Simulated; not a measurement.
**One crystal, many levels of theory: InSe/InSe (GaSe type bilayer)**

Wanted: a ladder of band gaps for InSe/InSe (GaSe type bilayer), from density functionals to G0W0.

Main program and level: unnamed code; density functionals, hybrids and G0W0, plane waves, PAW.

### Step 1. The structure

The cell holds 8 atoms: 4 In and 4 Se. Cell: a = 3.957 Å, b = 3.957 Å, c = 50.100 Å, α = 90.0°, β = 90.0°, γ = 120.0°. It derives from In1Se1. Regions: layer 1 (InSe), 4 atoms (2 In and 2 Se); layer 2 (InSe), 4 atoms (2 In and 2 Se). Vacuum lies along c.

The structure was relaxed with PBEsol-D3(BJ). At the settings of the band run the largest force is still 0.06 eV/Å. The runs that relaxed it are not among those shown. The Coulomb interaction is cut off across the vacuum.

The logs state that the PAW files were generated under PBE.

### Step 2. PBEsol on the 6×6×1 mesh

Levels along a band path and on the mesh show where this functional puts the band edges.

This step: DFT, PBEsol, plane waves, PAW; PAW set soft_1.

File input.yaml:

```yaml
crystal:
  lattice:
    - [3.9571660273, 0.0, 0.0]
    - [-1.9785830136, 3.4270063066, 0.0]
    - [0.0, 0.0, 50.1]
  atoms:
    - { symbol: In, position: [0.3333333333, 0.6666666667, 0.4467282312] }
    - { symbol: In, position: [0.3333333333, 0.6666666667, 0.3917902105] }
    - { symbol: Se, position: [0.6666666667, 0.3333333333, 0.4725205434] }
    - { symbol: Se, position: [0.6666666667, 0.3333333333, 0.3659201593] }
    - { symbol: In, position: [0.0, 0.0, 0.6082083365] }
    - { symbol: In, position: [0.0, 0.0, 0.5532742496] }
    - { symbol: Se, position: [0.3333333333, 0.6666666667, 0.6340798407] }
    - { symbol: Se, position: [0.3333333333, 0.6666666667, 0.5275149066] }
  periodic: [true, true, false]
kpoints:
  mp_grid: { grid: [6, 6, 1] }
  band_path:
    path:
      - [0, 0, 0]
      - [0.5, 0, 0]
      - [0.3333333333333, 0.3333333333333, 0]
      - [0, 0, 0]
    npoints: 10
hamiltonian:
  xc: pbesol
  pseudopotentials: { kind: paw, paw: { folder: soft_1 }, xc_functional: pbe }
scf:
  occupations: { method: fermi_dirac, width: 0.02 }
  n_extra_bands: 6
output:
  eigenvalues: true
  forces: true
  stress: true
  write_density: true
  write_potential: true
  elf: true
  volumetric_format: npy
```

Command:

```console
dft run input.yaml --threads 2 --pin off --max-ram 92160MiB --backend cuda --events-out ev --progress --plain --runs-dir out --devices 1 --max-vram 13GiB
```

Numbers of over 12 decimals in the logs are rounded to 6 here.

Log:

```text
scf.n_extra_bands = 6 over 58 filled bands (N_el = 116.0): the run solves 64 bands
GPUs: using 1 of 1 available (devices: 1).
Engine: dft, x86_64-unknown-linux-gnu
Pseudopotentials: kind: paw
Pseudopotential: In, paw, valence charge 13, recommended cutoff 420 eV (normal), soft_1/In.paw
Pseudopotential: Se, paw, valence charge 16, recommended cutoff 420 eV (normal), soft_1/Se.paw
Functional definition: PBEsol
  exchange = pbesol_x
  correlation = pbesol_c
device memory: the entry about to start is reckoned to put 4.8 GiB on a device that reports 36.4 GiB free (of which the cap on the GPU budget leaves the run 13.0 GiB)
GPU FFT provider: cuFFT
GPU libraries: cuBLAS 13.8.2, cuFFT 12.4.0, cuSOLVER 12.3.4
Crystal: 8 atoms, lattice volume = 679.418 Å³
Basis set: ecut = 420 eV, 13463 PW (Γ), exchange–correlation on 54×54×720 points (8 copies of the dense FFT grid, shifted against one another)
Bands: 64, of which v1, the nominal top of the filled ones, is band 58 counted from 1 (57 counted from 0)
Symmetry: 6 space group operations
Space group: P3m1 (ITA 156), of the structure as read, at distance tolerance 8.8e-5 Å
k-points: 7 of 36 (time reversal used)
Non-local potential: In, projectors of the file, l = 0: 2, l = 1: 2, l = 2: 2, l = 3: 1
Non-local potential: Se, projectors of the file, l = 0: 2, l = 1: 2, l = 2: 3, l = 3: 1
PAW form: soft (Blöchl's): semilocal exchange-correlation on the pseudo side does not see the compensation charge
PAW frozen core: In, regenerated for the run's functional, and the local potential with it (the file was generated under x = pbe(κ = 0.804, μ = 0.219515), c = pbe(β = 0.066725))
PAW frozen core: Se, regenerated for the run's functional, and the local potential with it (the file was generated under x = pbe(κ = 0.804, μ = 0.219515), c = pbe(β = 0.066725))
PAW one-centre angular grid: In, 590 points (default); XC on 64 Gauss nodes
PAW one-centre angular grid: Se, 590 points (default); XC on 64 Gauss nodes
Initial density: superposition of atomic densities (neutral atoms: chi_scale 0, normalization atom)
Initial wavefunctions: pseudopotential atomic-orbital guess
GPU buffer pool allocated for 262440 grid points (all kernels)
GPU transforms: local potential and band sums: pruned to the plane-wave sphere, on 25×27×360
Functional: x = pbesol(κ = 0.804, μ = 0.123457), c = pbesol(β = 0.046)
iter 1 solved again at ethr=2.93e-3 eV; its pass at ethr=3.10e-3 eV (dr2=3.40e0 eV) is discarded
SCF iter   1: F=—  HF=-43803.414482 eV  |F-HF|=—  |Δ(HF+E_count)|=         —  Δρ=1.68e-2  dr2=3.42e0  ethr=2.93e-3  ⟨swp⟩=1.0  Hψ=2794  notcnv=0
preconditioner: auto → Resta (q_TF=auto, 2.032 Å⁻¹)  ε∞=2.0  [insulator: Δε(μ)=1.318 eV  Ē_g=12.469 eV  σ=0.020 eV  W_gap=1.00  n_scr=110 (ndim 8)  ℏωp=12.4 eV  f_vac=0.661  D(μ)=0.00/eV (n_scr^D=0)  ε∞_Penn≈2.0  vacuum switching on, ρ_ref=1.1e-2 e/Å³]
SCF iter   2: F=—  HF=-43802.614844 eV  |F-HF|=—  |Δ(HF+E_count)|=   8.00e-1  Δρ=8.34e-3  dr2=7.38e-1  ethr=2.93e-3  ⟨swp⟩=5.0  Hψ=911  notcnv=0
SCF iter   3: F=—  HF=-43802.521728 eV  |F-HF|=—  |Δ(HF+E_count)|=   9.31e-2  Δρ=4.38e-3  dr2=1.88e-1  ethr=6.37e-4  ⟨swp⟩=4.3  Hψ=956  notcnv=0  defer=14
SCF iter   4: F=—  HF=-43802.498273 eV  |F-HF|=—  |Δ(HF+E_count)|=   2.35e-2  Δρ=1.19e-3  dr2=1.71e-2  ethr=1.62e-4  ⟨swp⟩=3.1  Hψ=706  notcnv=0  defer=14
SCF iter   5: F=—  HF=-43802.502514 eV  |F-HF|=—  |Δ(HF+E_count)|=   4.24e-3  Δρ=6.61e-4  dr2=4.31e-2  ethr=1.48e-5  ⟨swp⟩=3.1  Hψ=788  notcnv=0  defer=14
SCF iter   6: F=—  HF=-43802.498235 eV  |F-HF|=—  |Δ(HF+E_count)|=   4.28e-3  Δρ=1.96e-4  dr2=6.11e-4  ethr=1.48e-5  ⟨swp⟩=2.9  Hψ=596  notcnv=0  defer=13
SCF iter   7: F=—  HF=-43802.498520 eV  |F-HF|=—  |Δ(HF+E_count)|=   2.85e-4  Δρ=1.41e-4  dr2=1.71e-3  ethr=5.26e-7  ⟨swp⟩=3.6  Hψ=897  notcnv=0  defer=13
SCF iter   8: F=—  HF=-43802.498467 eV  |F-HF|=—  |Δ(HF+E_count)|=   5.31e-5  Δρ=6.36e-5  dr2=8.03e-5  ethr=5.26e-7  ⟨swp⟩=2.3  Hψ=554  notcnv=0  defer=14
SCF iter   9: F=—  HF=-43802.498699 eV  |F-HF|=—  |Δ(HF+E_count)|=   2.32e-4  Δρ=1.67e-5  dr2=3.49e-6  ethr=6.92e-8  ⟨swp⟩=2.9  Hψ=750  notcnv=0  defer=14
SCF iter  10: F=—  HF=-43802.498700 eV  |F-HF|=—  |Δ(HF+E_count)|=   1.38e-6  Δρ=7.84e-6  dr2=6.65e-7  ethr=3.01e-9  ⟨swp⟩=3.1  Hψ=908  notcnv=0  defer=14
SCF iter  11: F=-43802.498700 eV  HF=-43802.498700 eV  |F-HF|=4.09e-8  |Δ(HF+E_count)|=   4.24e-8  Δρ=2.33e-6  dr2=7.90e-8  ethr=8.62e-11  ⟨swp⟩=22.0  Hψ=5036  notcnv=0
SCF 1 converged in 11 iterations: F = -43802.498700 eV  dr2 = 7.90e-8
[...]
device memory: the entry about to start is reckoned to put 3.4 GiB on a device that reports 37.0 GiB free (of which the cap on the GPU budget leaves the run 13.0 GiB)
NSCF: frozen V_eff on 31 k-points
SCF converged after 11 iterations
Free energy (F): -43802.498700 eV
Harris-Foulkes:  -43802.498700 eV  (|F-HF|=4.09e-8)
Internal energy: -43802.498700 eV  (E = F + TS)
E sigma→0 (E₀):  -43802.498700 eV
Fermi energy:    -5.037600 eV
--- Per-component energies (eV) ---
  E_band       = -3277.566773
  E_kinetic    = 1320.146371
  E_local      = -662065.192392  (includes V_loc(G=0)·N_el)
  E_nonlocal   = -96.647795
  E_hartree    = 330075.582162
  E_xc         = -904.812319
  E_vxc        = -719.485412  (∫ρ·V_xc dr)
  E_paw        = -24898.023666  (= ΣΔE_a)
  E_vpaw       = -1867.575588  (= ΣTr[D̂ρ^β])
  E_aug_tail   = -0.000910  (compensation charges beyond the density's cutoff)
  E_ewald      = 312761.472427
  E_core_change = 4.977421  (= ΣΔE_core)
  E_smearing   = -0.000000  (= −TS)
  E_closure    = -0.000000  (closes the sum)
  Σ components = -43802.498700   (vs F -43802.498700, Δ=0.00e0)
--- Forces (eV/Å), atoms counted from 1 ---
  atom   1  In    -0.00000000    -0.00000000    -0.03329192
  atom   2  In    -0.00000000    -0.00000000    -0.05280456
  atom   3  Se    -0.00000000    -0.00000000    -0.00130104
  atom   4  Se    -0.00000000    -0.00000000    -0.06287816
  atom   5  In    -0.00000000    -0.00000000     0.05245946
  atom   6  In    -0.00000000    -0.00000000     0.03057682
  atom   7  Se     0.00000000     0.00000000     0.06278919
  atom   8  Se     0.00000000     0.00000000     0.00445149
  max |Σ_I F_I| component: 1.29e-6 eV/Å
--- 2D stress c σ (N/m, compression-positive) ---
        2.421981       0.000000       0.000000
        0.000000       2.421981       0.000000
        0.000000       0.000000       0.000000
  P = ½ c Tr σ = 2.4220 N/m
--- Band table (eV; the first three rows and the last of 7) ---
  k-point 0: bands = [... 54 lower, -6.3408, -6.2690, -6.2690, -5.6995, -4.4682, -3.6735, -3.0620, -2.9439, ... 2 higher]
  k-point 1: bands = [... 54 lower, -6.6505, -6.5259, -6.2196, -5.6430, -3.3847, -3.1227, -2.4537, -2.3441, ... 2 higher]
  k-point 2: bands = [... 54 lower, -7.1688, -6.9996, -6.4937, -6.2923, -3.7211, -3.4769, -3.2799, -3.0241, ... 2 higher]
  k-point 6: bands = [... 54 lower, -7.4943, -7.3386, -7.1525, -6.9216, -3.6495, -3.5264, -2.7707, -2.7268, ... 2 higher]
```

Wall time 16 s (1 × NVIDIA H100 80GB HBM3 (shared by 6 runs) with 2 threads of AMD EPYC 7R13 (Zen 3), shared host); peak memory 1.3 GiB; 15 s of CPU time.

In the SCF lines HF is the Harris–Foulkes energy and dr2 the Hartree energy of the density residual, in eV; the loop may stop once dr2 is under the threshold and the program's other checks hold. Hψ counts applications of the Hamiltonian.

Numbers from this step:

```yaml
filled_bands: 58
gap: 1.125 eV
valence_top_at: k = (0.067, 0.067, 0.000)
conduction_bottom_at: Γ
least_direct_gap: 1.231 eV
cell_height: 50.10 Å
thickness_between_outer_atoms: 13.43 Å
ionisation_potential_top_face: 5.599 eV
electron_affinity_top_face: 4.475 eV
```

Over mesh and path the gap is 1.125 eV, from k = (0.067, 0.067, 0.000) to k = Γ. The least direct gap found is 1.231 eV, at k = Γ. On the 6×6×1 mesh alone the same run gives 1.175 eV, so that mesh misses an edge of PBEsol: 1.175 − 1.125 = +0.050 eV.

### Step 3. PBEsol+SOC on the 6×6×1 mesh

This run has two-component orbitals with spin-orbit coupling.

This step: DFT, PBEsol with spin-orbit coupling, plane waves, PAW; PAW set soft_1.

input.yaml, the sections that differ from step 2:

```yaml
kpoints:
  mp_grid: { grid: [6, 6, 1] }
  band_path:
    path:
      - [0.0, 0.0, 0.0]
      - [0.5, 0.0, 0.0]
      - [0.3333333333, 0.3333333333, 0.0]
      - [0.0666666667, 0.0666666667, 0.0]
    npoints: 1
hamiltonian:
  xc: pbesol
  pseudopotentials: { kind: paw_fr, paw: { folder: soft_1 }, xc_functional: pbe }
scf:
  occupations: { method: fermi_dirac, width: 0.02 }
  n_extra_bands: 12
magnetization:
  noncollinear: true
  spin_orbit: true
# crystal, output: as in step 2
```

Log:

```text
[...]
GPUs: using 1 of 1 available (devices: 1).
[...]
non-collinear run that drives no moment, with spin-orbit: no starting moment large enough to seed its density (crystal.atoms[].spin), no starting occupations that ask for one, no magnetisation constraint and no magnetic field, so the semilocal B_xc is pinned to zero
[...]
GPU FFT provider: cuFFT
GPU libraries: cuBLAS 13.8.2, cuFFT 12.4.0, cuSOLVER 12.3.4
Crystal: 8 atoms, lattice volume = 679.418 Å³
Basis set: ecut = 420 eV, 13463 PW (Γ), exchange–correlation on 54×54×720 points (8 copies of the dense FFT grid, shifted against one another)
Bands: 128, of which v1, the nominal top of the filled ones, is band 116 counted from 1 (115 counted from 0)
Symmetry: 6 space group operations + 6 with time reversal
[...]
k-points: 7 of 36 (time reversal used)
[...]
atom   4  Se     0.00000000    -0.00000000    -0.05865466
  atom   5  In    -0.00000000    -0.00000000     0.04673464
  atom   6  In    -0.00000000    -0.00000000     0.03577182
  atom   7  Se     0.00000000     0.00000000     0.05877290
  atom   8  Se     0.00000000     0.00000000     0.00895892
  max |Σ_I F_I| component: 1.24e-5 eV/Å
--- 2D stress c σ (N/m, compression-positive) ---
        2.366347       0.000000       0.000000
       -0.000000       2.366347       0.000000
        0.000000       0.000000       0.000000
  P = ½ c Tr σ = 2.3663 N/m
--- Band table (eV; the first three rows and the last of 7) ---
  k-point 0: bands = [... 112 lower, -6.1185, -6.1185, -5.6507, -5.6507, -4.4584, -4.4584, -3.6673, -3.6673, ... 8 higher]
  k-point 1: bands = [... 112 lower, -6.1838, -6.1826, -5.6251, -5.6184, -3.3765, -3.3758, -3.1200, -3.1138, ... 8 higher]
  k-point 2: bands = [... 112 lower, -6.4782, -6.4670, -6.2774, -6.2691, -3.7222, -3.7154, -3.4731, -3.4691, ... 8 higher]
  k-point 6: bands = [... 112 lower, -7.1973, -7.1021, -6.9482, -6.8918, -3.6604, -3.6263, -3.5264, -3.5121, ... 8 higher]
[key lines of the parts left out:]
SCF converged after 12 iterations
Magnetization: |M| = 0.0000 μB,  M = (+0.0000, +0.0000, +0.0000) μB
Free energy (F): -43810.634669 eV
Fermi energy:    -5.021634 eV
```

It took 15 s on 1 × NVIDIA H100 80GB HBM3 (shared by 6 runs) with 2 threads; peak memory 1.8 GiB.

This step gave:

| Property | Result |
| --- | --- |
| gap | 1.105 eV |
| valence top at | k = (0.067, 0.067, 0.000) |
| conduction bottom at | Γ |
| least direct gap | 1.192 eV |
| cell height | 50.10 Å |
| thickness between outer atoms | 13.43 Å |
| ionisation potential (top face) | 5.570 eV |
| electron affinity (top face) | 4.465 eV |

Over mesh and listed points the gap is 1.105 eV, from k = (0.067, 0.067, 0.000) to k = Γ. The least direct gap found is 1.192 eV, at k = Γ. On the 6×6×1 mesh alone the same run gives 1.160 eV, so that mesh misses an edge of PBEsol+SOC: 1.160 − 1.105 = +0.055 eV. PBEsol+SOC against PBEsol: 1.105 − 1.125 = −0.020 eV, with the same mesh, set of files (read in its fully relativistic form for the spin-orbit run) and cutoff, and both edges at the same k points. The spin-orbit run sees mesh and listed points alone, so its gap is an upper bound: the coupling can move an edge off these points, the more so as this crystal has no centre of inversion, and the change over the zone, its sign included where it is small, is not known. The program's warnings for this run: xc potential rough in thin density.

### Step 4. HSE06 on the 6×6×1 mesh

HSE06 mixes in a quarter of exact exchange at short range.

This step: DFT, HSE06, plane waves, PAW; PAW set soft_1.

input.yaml, as its differences from that of step 3:

```diff
@@ -25,17 +25,8 @@
 hamiltonian:
-  xc: pbesol
-  pseudopotentials: { kind: paw_fr, paw: { folder: soft_1 }, xc_functional: pbe }
+  xc: hse06
+  pseudopotentials: { kind: paw, paw: { folder: soft_1 } }
 scf:
-  occupations: { method: fermi_dirac, width: 0.02 }
-  n_extra_bands: 12
-magnetization:
-  noncollinear: true
-  spin_orbit: true
+  occupations: { method: fixed }
+  n_extra_bands: 6
 output:
   eigenvalues: true
-  forces: true
-  stress: true
-  write_density: true
-  write_potential: true
-  elf: true
-  volumetric_format: npy
```

Log:

```text
[...]
GPUs: using 1 of 1 available (devices: 1).
[...]
davidson cushion auto → on  (no smearing: the cushion is to keep the highest requested band from converging to the state above it; pin scf.eigensolver.cushion to override)
[...]
GPU FFT provider: cuFFT
GPU libraries: cuBLAS 13.8.2, cuFFT 12.4.0, cuSOLVER 12.3.4
Crystal: 8 atoms, lattice volume = 679.418 Å³
Basis set: ecut = 420 eV, 13463 PW (Γ)
[...]
k-point 0: bands = [... 54 lower, -6.9341, -6.8601, -6.8601, -6.1408, -4.1125, -3.3480, -2.6375, -2.5236, ... 2 higher]
  k-point 1: bands = [... 54 lower, -7.2667, -7.1378, -6.7523, -6.1359, -3.0125, -2.7490, -2.0978, -1.9638, ... 2 higher]
  k-point 2: bands = [... 54 lower, -7.8287, -7.6512, -7.0321, -6.8233, -3.4919, -3.1789, -2.9558, -2.6492, ... 2 higher]
  k-point 6: bands = [... 54 lower, -8.1857, -8.0290, -7.7248, -7.5067, -3.4976, -3.3897, -2.3638, -2.3236, ... 2 higher]
  the weakly bound empty levels are not read free of the cell's end (exact_exchange)
[key lines of the parts left out:]
Free energy (F): -44294.045786 eV
Fermi energy:    -6.135918 eV
```

It took 100 s on 1 × NVIDIA H100 80GB HBM3 (shared by 6 runs) with 2 threads; peak memory 2.5 GiB; 2.1 min of CPU time.

Numbers from this step:

```yaml
gap: 1.960 eV
valence_top_at: k = (0.067, 0.067, 0.000)
conduction_bottom_at: Γ
least_direct_gap: 2.028 eV
ionisation_potential_top_face: 6.079 eV
electron_affinity_top_face: 4.119 eV
exact_exchange_fraction: 0.25
```

Over mesh and listed points the gap is 1.960 eV, from k = (0.067, 0.067, 0.000) to k = Γ. The least direct gap found is 2.028 eV, at k = Γ. On the 6×6×1 mesh alone the same run gives 2.023 eV, so that mesh misses an edge of HSE06: 2.023 − 1.960 = +0.063 eV. HSE06 against PBEsol: 1.960 − 1.125 = +0.835 eV, with the same mesh, files and cutoff, and both edges at the same k points.

(Part 1 of 2 ends here.)

[Paths, hosts, dates, memory and timing lines, banners, echoed tables and standing remarks are left out of the program output.]

[Logs are printed without paths, hosts, clocks, repeated set-up lines and the standing remarks that a program may print on its own settings, such as how far it seeks lower states.]

[Runs of the session that timed out or met a known fault of the program may be left out.]

[Cells called generated may have been cut or substituted from an entry of the Crystallography Open Database or the Materials Project.]

[Hosts, paths, dates, database ids (printed as entryN), source tags and the programs' standing remarks are cut or masked in the printed files.]
